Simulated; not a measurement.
```
! title: Pt(100) / 5.0 Å / 3 layers Rh(100) / 4.5 Å / Pt(100): current against voltage
! method: plane-wave DFT, PBE, PAW files; density and current solved under bias between two reservoirs (Landauer), atoms on ideal sites; PAW set soft_1
! program: unnamed code
! settings of one run: cutoff 420 eV, 7×7×1 k-mesh, Fermi-Dirac occupations, smearing width 0.1 eV, lead face Pt(100), film Rh(100), film layers 3, gap left 5 Å, gap right 4.5 Å, PAW set soft 1
! cost: 2 runs, 24 min in all on 4 threads of AMD EPYC 9R14 (Zen 4), shared host (the runs of this entry)
! notes: The program’s warnings: xc potential rough in thin density. On every other k-point the current without the probe differs by up to 30 % (at 0.5 V), so the mesh isn’t converged. Spin-orbit coupling is left out, which matters for Pt.
! conductance at 0 V, with the probe: 4.9e13 S/m²
! current density at 0.5 V, with the probe: 2.77e13 A/m²
! voltage drop at 0.5 V, with the probe: 0.493 V
CELL_PARAMETERS angstrom
2.77313 0.00000 0.00000
0.00000 2.77313 0.00000
0.00000 0.00000 74.13797
ATOMIC_POSITIONS crystal
Pt 0.00000 0.00000 0.09442
Pt 0.50000 0.50000 0.12087
Pt 0.00000 0.00000 0.14732
Pt 0.50000 0.50000 0.17377
Pt 0.00000 0.00000 0.20022
Pt 0.50000 0.50000 0.22667
Pt 0.00000 0.00000 0.25311
Pt 0.50000 0.50000 0.27956
Pt 0.00000 0.00000 0.30601
Pt 0.50000 0.50000 0.33246
Pt 0.00000 0.00000 0.35891
Pt 0.50000 0.50000 0.38536
Pt 0.00000 0.00000 0.41181
Rh 0.50000 0.50000 0.47925
Rh 0.00000 0.00000 0.50337
Rh 0.50000 0.50000 0.52749
Pt 0.00000 0.00000 0.58819
Pt 0.50000 0.50000 0.61464
Pt 0.00000 0.00000 0.64109
Pt 0.50000 0.50000 0.66754
Pt 0.00000 0.00000 0.69399
Pt 0.50000 0.50000 0.72044
Pt 0.00000 0.00000 0.74689
Pt 0.50000 0.50000 0.77333
Pt 0.00000 0.00000 0.79978
Pt 0.50000 0.50000 0.82623
Pt 0.00000 0.00000 0.85268
Pt 0.50000 0.50000 0.87913
Pt 0.00000 0.00000 0.90558
```

[Logs are printed without paths, hosts, clocks, repeated set-up lines and the standing remarks that a program may print on its own settings, such as how far it seeks lower states.]

[Hosts, paths, dates, database ids (printed as entryN), source tags and the programs' standing remarks are cut or masked in the printed files.]
